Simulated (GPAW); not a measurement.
# 1T-SnS2 monolayer: simulated STM images, part 2 of 2

Aim: Tersoff-Hamann images of 1T-SnS2 monolayer at several biases.

GPAW 26.7.0; GPAW, PAW setups; layer in a repeated cell with vacuum, relaxation of atoms and in-plane cell (the session's first sound run).

So far. Step 2 (Relaxation): The relaxation lowered the energy of the cell by 3.59 eV (energies extrapolated to zero smearing; the optimiser's log prints free energies). The largest force left on a free atom is 0.0015 eV/Å.

## (3) Plane waves, PBE

The work function is the vacuum plateau of the electrostatic potential less the Fermi level; a dipole layer lets the two faces have plateaus of their own.

This step: GPAW, PAW setups; slab in vacuum (GPAW 26.7.0).

The cell differs from the one that the last finished run ended in (c 17.815 → 18.955 Å).

Input file run.py:

```python
import json
import numpy as np
from ase import Atoms
from ase.dft.stm import STM
from gpaw import GPAW, PW

slab = Atoms(
    ['S', 'Sn', 'S'],
    positions=[
        [1.84803, 1.06696, 8.00000],
        [0.00000, 0.00000, 9.47746],
        [0.00000, 2.13393, 10.95492]],
    cell=[[3.69607, 0.0, 0.0], [-1.84803, 3.20088, 0.0], [0.0, 0.0, 18.9549]],
    pbc=[True, True, False])

slab.calc = GPAW(mode=PW(400), xc='PBE', kpts={'size': (9, 9, 1), 'gamma': True},
                 occupations={'name': 'fermi-dirac', 'width': 0.05}, nbands='200%',
                 convergence={'density': 1e-05}, maxiter=200,
                 poissonsolver={'dipolelayer': 'xy'},
                 symmetry={'tolerance': 1e-3}, txt='slab.txt')
result = {}
energy = slab.get_potential_energy()
fermi = slab.calc.get_fermi_level()
v = slab.calc.get_electrostatic_potential().mean((0, 1)) - fermi
n = slab.calc.get_pseudo_density().mean((0, 1))
L = slab.cell[2, 2]
z = np.arange(len(v)) * L / len(v)
low, high = slab.positions[:, 2].min(), slab.positions[:, 2].max()
below, above = np.interp([low - 5.8, high + 5.8], z, v)
slopes = [np.interp(x, z, np.gradient(v, z)) for x in (low - 5.8, high + 5.8)]
eps = np.array([[slab.calc.get_eigenvalues(k, s) for k in range(len(slab.calc.get_ibz_k_points()))]
                for s in range(slab.calc.get_number_of_spins())]) - fermi
top, bottom = eps[eps < 0].max(), eps[eps > 0].min()
dipole = slab.get_dipole_moment()[2]
print(f'energy {energy:.4f} eV, Fermi level {fermi:.4f} eV, dipole {dipole:.5f} e A')
print(f'potential 5.8 A off the faces, from the Fermi level: lower {below:.4f} eV, upper {above:.4f} eV')
print(f'slope of the potential there: lower {slopes[0]:.5f}, upper {slopes[1]:.5f} eV/A')
print(f'nearest levels on the mesh: {top:.4f} and {bottom:.4f} eV')
print('magnetic moment', round(slab.get_magnetic_moment(), 3))
result.update(energy=energy, fermi=fermi, dipole=dipole, below=below, above=above, slopes=slopes, edges=[top, bottom],
              z=z.tolist(), v=v.tolist(), n=n.tolist(), positions=slab.positions.tolist(),
              forces=slab.get_forces(apply_constraint=False).tolist(), moments=slab.get_magnetic_moments().tolist())

# Images need the states of the whole zone, up to time reversal
slab.calc = slab.calc.fixed_density(symmetry={'point_group': False}, txt='states.txt', nbands='320%',
                                    convergence={'bands': 'CBM+2.3'})
stm = STM(slab)
result['stm'] = []
for bias in [-1.5, 2.0]:
    height = high + 3.0
    current = stm.get_averaged_current(bias, height)
    x, y, h = stm.scan(bias, current)
    i, f = divmod(height / L * stm.ldos.shape[2], 1)
    I = abs((1 - f) * stm.ldos[:, :, int(i)] + f * stm.ldos[:, :, int(i) + 1])
    print(f'bias {bias} V: mean current at 3.0 A {current:.4e}, corrugation {np.ptp(h):.4f} A')
    result['stm'].append(dict(bias=bias, current=current, h=(h - high).tolist(), I=I.tolist()))
json.dump(result, open('result.json', 'w'))
```

Run with:

```
OMP_NUM_THREADS=1 OPENBLAS_NUM_THREADS=1 python run.py
```

Log:

```text
energy -13.2674 eV, Fermi level -2.5704 eV, dipole 0.00035 e A
potential 5.8 A off the faces, from the Fermi level: lower 5.9945 eV, upper 5.9915 eV
slope of the potential there: lower -0.00009, upper 0.00009 eV/A
nearest levels on the mesh: -0.8391 and 0.8101 eV
magnetic moment 0.0
bias -1.5 V: mean current at 3.0 A 4.8385e-05, corrugation 0.5872 A
bias 2.0 V: mean current at 3.0 A 3.7575e-05, corrugation 0.0470 A
```

The job ended after 84 s (1 thread of Arm Neoverse V2, shared host; peak memory 0.37 GiB).

Numbers from this step:

```yaml
dipole_along_the_normal: 3.54e-4 e·Å
levels_nearest_the_fermi_level_on_the_mesh: -0.8391, 0.8101 eV from the Fermi level
upper_work_function: 5.991 eV
lower_work_function: 5.994 eV
corrugation_minus_1p5: 0.5872 Å
corrugation_2: 0.04704 Å
upper_ionisation_energy: 6.831 eV
```

Table of electrostatic potential energy of an electron (without an applied field's), less the Fermi level, planar mean by z:

```
z (Å)  electrostatic potential energy of an electron (without an applied field's), less the Fermi level, planar mean (eV)
  0.0                                                                                                                5.99
  0.5                                                                                                                5.99
  1.0                                                                                                                5.99
  1.5                                                                                                                5.99
  2.0                                                                                                                5.99
  2.5                                                                                                                5.99
  3.0                                                                                                                5.99
  3.5                                                                                                                5.99
  4.0                                                                                                                5.99
  4.5                                                                                                                5.99
  5.0                                                                                                                5.99
  5.5                                                                                                                5.98
  6.0                                                                                                                5.92
  6.5                                                                                                                5.63
  7.0                                                                                                                4.25
  7.5                                                                                                               -1.72
  8.0                                                                                                               -13.0
  8.5                                                                                                               -5.64
  9.0                                                                                                               -8.68
  9.5                                                                                                               -15.9
 10.0                                                                                                               -7.80
 10.5                                                                                                               -6.16
 11.0                                                                                                               -12.5
 11.5                                                                                                              -0.809
 12.0                                                                                                                4.49
 12.5                                                                                                                5.67
 13.0                                                                                                                5.92
 13.5                                                                                                                5.98
 14.0                                                                                                                5.99
 14.5                                                                                                                5.99
 15.0                                                                                                                5.99
 15.5                                                                                                                5.99
 16.0                                                                                                                5.99
 16.5                                                                                                                5.99
 17.0                                                                                                                5.99
 17.5                                                                                                                5.99
 18.0                                                                                                                5.99
 18.5                                                                                                                5.99
```

Table of pseudo valence density, planar mean by z:

```
z (Å)  pseudo valence density, planar mean (e/Å³)
 0.00                                           0
 0.42                                           0
 1.05                                           0
 1.47                                           0
 2.11                                           0
 2.53                                           0
 2.95                                           0
 3.58                                      2.4e-6
 4.00                                      8.4e-6
 4.63                                      5.9e-5
 5.05                                      2.2e-4
 5.48                                      7.9e-4
 6.11                                     0.00569
 6.53                                      0.0215
 7.16                                       0.139
 7.58                                       0.299
 8.00                                       0.303
 8.64                                       0.386
 9.06                                       0.605
 9.69                                       0.994
10.11                                       0.418
10.74                                       0.366
11.16                                       0.313
11.58                                       0.223
12.22                                      0.0414
12.64                                      0.0110
13.27                                     0.00152
13.69                                      4.1e-4
14.11                                      1.1e-4
14.74                                      1.7e-5
15.16                                      4.7e-6
15.80                                           0
16.22                                           0
16.64                                           0
17.27                                           0
17.69                                           0
18.32                                           0
18.74                                           0
```

Tip height over the top atom over a1 and a2. Sample bias -1.5 V, constant current at the mean current 3.0 Å over the top atom.

Ten even steps from '0' (2.66 Å) to '9' (3.25 Å):
```
123456777777654321
234567788877654322
345678899887654322
456789999987654323
467899999987643333
577899999877543234
678999999876432234
678999998764322234
678899887653211235
677888776542101245
677777764321001234
566666543210001234
455554432100001234
444443322111112233
333333222222222233
222223333343333322
112233444554443322
112344566666544321
```
Columns: a1 from 0 to 0.944; rows upwards: a2 from 0 to 0.944.

Local density of states summed over the bias window over a1 and a2. Sample bias -1.5 V, constant height 3.0 Å over the top atom.

Ten even steps from '0' (0.21 × 1e-4 arbitrary) to '9' (1.07 × 1e-4 arbitrary):
```
001223455554322100
012345566655432100
123456777765432100
124568898865421111
235689999865321111
345789998754321112
356799997653210012
356789876532100012
456788765421000012
355666553210000012
345555432100000012
334443321000000012
223322210000000012
122211100000000011
111111100000000111
000011111111111110
000011222222221100
000112333433321100
```
Columns: a1 from 0 to 0.944; rows upwards: a2 from 0 to 0.944.

Tip height over the top atom over a1 and a2. Sample bias 2 V, constant current at the mean current 3.0 Å over the top atom.

Values in Å, 12 rows by 16 columns, each cell a mean:
```
2.974 2.982 2.991 3.000 3.007 3.011 3.013 3.013 3.014 3.013 3.010 3.005 2.997 2.988 2.980 2.973
2.984 2.993 3.001 3.007 3.008 3.007 3.006 3.005 3.007 3.009 3.009 3.005 2.997 2.988 2.980 2.977
2.998 3.005 3.009 3.006 2.999 2.994 2.992 2.994 3.000 3.006 3.009 3.005 2.998 2.990 2.985 2.989
3.007 3.011 3.009 3.002 2.993 2.988 2.988 2.994 3.004 3.010 3.010 3.006 2.999 2.993 2.993 3.000
3.014 3.014 3.008 2.999 2.992 2.990 2.996 3.005 3.013 3.014 3.011 3.004 2.996 2.994 3.001 3.009
3.015 3.014 3.009 3.002 2.997 3.000 3.007 3.013 3.015 3.013 3.007 2.999 2.993 2.997 3.005 3.012
3.014 3.013 3.010 3.007 3.007 3.010 3.014 3.014 3.011 3.006 2.999 2.993 2.994 3.001 3.008 3.012
3.010 3.009 3.009 3.008 3.009 3.010 3.010 3.008 3.003 2.997 2.991 2.989 2.994 3.000 3.005 3.009
3.000 2.999 2.998 2.999 3.000 3.001 2.999 2.995 2.993 2.993 2.992 2.992 2.993 2.994 2.998 3.001
2.989 2.988 2.988 2.989 2.991 2.993 2.994 2.995 2.999 3.001 3.001 2.997 2.994 2.993 2.992 2.990
2.976 2.976 2.977 2.981 2.988 2.996 3.002 3.007 3.010 3.010 3.008 3.004 2.999 2.991 2.983 2.978
2.969 2.972 2.979 2.988 2.997 3.005 3.010 3.014 3.014 3.014 3.011 3.006 2.999 2.989 2.980 2.973
```
Columns: a1 from 0 to 0.944; rows upwards: a2 from 0 to 0.944.

Local density of states summed over the bias window over a1 and a2. Sample bias 2 V, constant height 3.0 Å over the top atom.

Ten even steps from '_' (3.53 × 1e-5 arbitrary) to '@' (3.88 × 1e-5 arbitrary):
```
__..--++**%%@@@@@@@@@@@@%%**++--..__
..--==**%%%%@@@@%%@@@@%%%%**==--....
--++**%%%%%%########%%%%%%**++--::::
++**%%%%##**++++++**##%%%%**++--::--
##%%%%%%**==----==**%%%%%%##++====++
%%@@@@##++------++##@@@@%%##++==++##
@@@@@@##++----++##@@@@@@%%**++++**%%
@@@@%%##++==++##%%@@@@@@##++==++##@@
@@@@@@##****##@@@@@@@@%%**++++**%%@@
@@@@@@%%##%%@@@@@@@@%%##++==++##%%@@
@@@@%%%%%%%%@@@@@@%%##++====++##%%@@
%%%%%%%%%%%%%%%%##**++==--==++**##%%
##********####**++++========++++**##
++++==++++++++++==++++++++++==++++++
----------====++++**####**++++====--
......::::==++**##%%%%%%##**++==::::
____..::--++##%%@@@@@@@@%%##++--::..
____..--++##%%@@@@@@@@@@%%##++--..__
```
Columns: a1 from 0 to 0.944; rows upwards: a2 from 0 to 0.944.

The layer is gapped, so the Fermi level lies somewhere inside the gap, set by smearing and numerics, and these work functions are no property of the material; the band edges below the vacuum level are. The potential is flat to 9.0e-5 eV/Å where it is read, so the vacuum is wide enough.

## (4) A changed run

One more run, with changed settings.

Changes to run.py since step 3:

```diff
@@ -3,3 +3,2 @@
 from ase import Atoms
-from ase.dft.stm import STM
 from gpaw import GPAW, PW
@@ -17,3 +16,3 @@
                  occupations={'name': 'fermi-dirac', 'width': 0.05}, nbands='200%',
-                 convergence={'density': 1e-05}, maxiter=200,
+                 convergence={'density': 1e-05}, maxiter=6,
                  poissonsolver={'dipolelayer': 'xy'},
@@ -42,16 +41,2 @@
               forces=slab.get_forces(apply_constraint=False).tolist(), moments=slab.get_magnetic_moments().tolist())
-
-# Images need the states of the whole zone, up to time reversal
-slab.calc = slab.calc.fixed_density(symmetry={'point_group': False}, txt='states.txt', nbands='320%',
-                                    convergence={'bands': 'CBM+2.3'})
-stm = STM(slab)
-result['stm'] = []
-for bias in [-1.5, 2.0]:
-    height = high + 3.0
-    current = stm.get_averaged_current(bias, height)
-    x, y, h = stm.scan(bias, current)
-    i, f = divmod(height / L * stm.ldos.shape[2], 1)
-    I = abs((1 - f) * stm.ldos[:, :, int(i)] + f * stm.ldos[:, :, int(i) + 1])
-    print(f'bias {bias} V: mean current at 3.0 A {current:.4e}, corrugation {np.ptp(h):.4f} A')
-    result['stm'].append(dict(bias=bias, current=current, h=(h - high).tolist(), I=I.tolist()))
 json.dump(result, open('result.json', 'w'))
```

Log:

```text
gpaw.KohnShamConvergenceError
```

Elapsed: 12 s, on 1 thread; peak memory 0.19 GiB.

No converged result was reached; the numbers in the log don't describe the system.

The fault put into the input: too few SCF iterations (maxiter = 6).

## (5) Summary of results

| Item | Value |
| --- | --- |
| work function, both faces (Fermi level placed in the gap by the smearing) | 5.99 eV |
| ionisation energy from the upper face (highest filled level on the mesh) | 6.83 eV |
| electron affinity from the upper face (lowest empty Kohn-Sham level on the mesh) | 5.18 eV |
| dipole along the normal | 3.5e-4 e Å, near the numerical noise |
| corrugation at -1.5 V | 0.587 Å |
| corrugation at 2 V | 0.0470 Å |

The corrugation at constant current is largest at -1.5 V, where the tip height varies by 0.59 Å over the cell. Negative sample bias images filled states, positive bias empty ones. The levels nearest the Fermi level on the mesh lie 1.65 eV apart, so the slab is gapped there: the smearing puts the Fermi level inside the gap, and from either face the ionisation energy is the work function plus 0.84 eV. Both are Kohn-Sham levels on the mesh, and semilocal gaps are too small, so the affinity tends to come out too large and the ionisation energy too small. The images are of Tersoff-Hamann type: an s-wave tip, no tip-sample forces, heights closer than in a microscope. Biases count from a Fermi level whose place in the gap is arbitrary, so only their reach past the band edges has a meaning. The small printed dipole stands for a step of -5.4 meV from the lower to the upper face, and the probes find -3.0 meV; values this small are near the numerical noise of both. The layer's cell and atoms come from the relaxation; spin-orbit coupling and temperature are left out.

[Logs are printed without paths, hosts, clocks, repeated set-up lines and the standing remarks that a program may print on its own settings, such as how far it seeks lower states.]

[Hosts, paths, dates, database ids (printed as entryN), source tags and the programs' standing remarks are cut or masked in the printed files.]
